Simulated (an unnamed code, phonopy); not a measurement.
## LiSc (hypothetical): free energy at 0 K against volume, fitted and tested on a withheld row

System: LiSc (hypothetical), 1 Sc and 1 Li in the cell, space group Pm-3m. From the study “LiSc (hypothetical, Pm-3m): phonons against volume”.

Method: DFT PBEsol, scalar-relativistic, plane waves, PAW (unnamed code). Settings shared by all rows: cutoff 420 eV.

Results; the value marked ? is withheld:

| volume (Å³/atom) | free energy at 0 K (meV/atom) |
| --- | --- |
| 19.925 | 3.92 |
| 20.233 | 1.54 |
| 20.541 | 0.33 |
| 20.849 | ? |
| 21.157 | 1.14 |
| 21.568 | 3.83 |

Choose a law, fit it, and give the withheld free energy at 0 K (volume = 20.849 Å³/atom).

**Law.** Energy against volume follows the Birch–Murnaghan form, which is a polynomial in the Eulerian strain: second order (which fixes B′ at 4), a parabola in t = (V/20.849)^(−2/3) − 1. In symbols, E = c0 + c1 t + c2 t², with free energy at 0 K in meV/atom.

**Fit.** Least squares on 5 rows gives c0 = 0.22687, c1 = -42.4688 and c2 = 5310.09.

| volume (Å³/atom) | t | computed | fit | computed − fit |
| --- | --- | --- | --- | --- |
| 19.925 | 0.030682 | 3.92 | 3.923 | -0.003 |
| 20.233 | 0.020195 | 1.54 | 1.535 | 0.005 |
| 20.541 | 0.0099715 | 0.33 | 0.331 | -0.001 |
| 21.157 | -0.0097289 | 1.14 | 1.143 | -0.003 |
| 21.568 | -0.02235 | 3.83 | 3.828 | 0.002 |

The slope vanishes at t = 0.003999, so the minimum lies at V = 20.849 × (1 + t)^(−3/2) = 20.72 Å³/atom. There B = V d²E/dV² = (4/9)(1 + t)² (d²E/dt²) / V = 36.8 GPa.

**Prediction.** At volume = 20.849 Å³/atom, t = 0, so the law predicts 0.227 meV/atom. The computed value is 0.22 meV/atom, within one unit of its last digit of the prediction. The row lies between fitted rows, so this is an interpolation. The miss is of the size of the rounding of the printed values.

Wall times in the study that this comes from, which may hold more runs than are used here (unnamed code, PBEsol, LiSc, 2 atoms, cutoff 420 eV), all on 4 threads of Arm Neoverse N1, shared host:

| run | k-mesh | q-mesh | runs | wall time |
| --- | --- | --- | --- | --- |
| SCF | 6×6×6 | – | 1 | 0.53 s |
| cell relaxation | 6×6×6 | – | 1 | 2 s |
| cell relaxation | 12×12×12 | – | 3 | 3.6 to 4.6 s each |
| DFPT phonons | 12×12×12 | 4×4×4 | 6 | 4.6 to 5 min each |
| SCF | 12×12×12 | – | 6 | 1 to 1.4 s each |

[Hosts, paths, dates, database ids (printed as entryN), source tags and the programs' standing remarks are cut or masked in the printed files.]

[A step with changed settings may run another functional than the one named; its input shows which.]
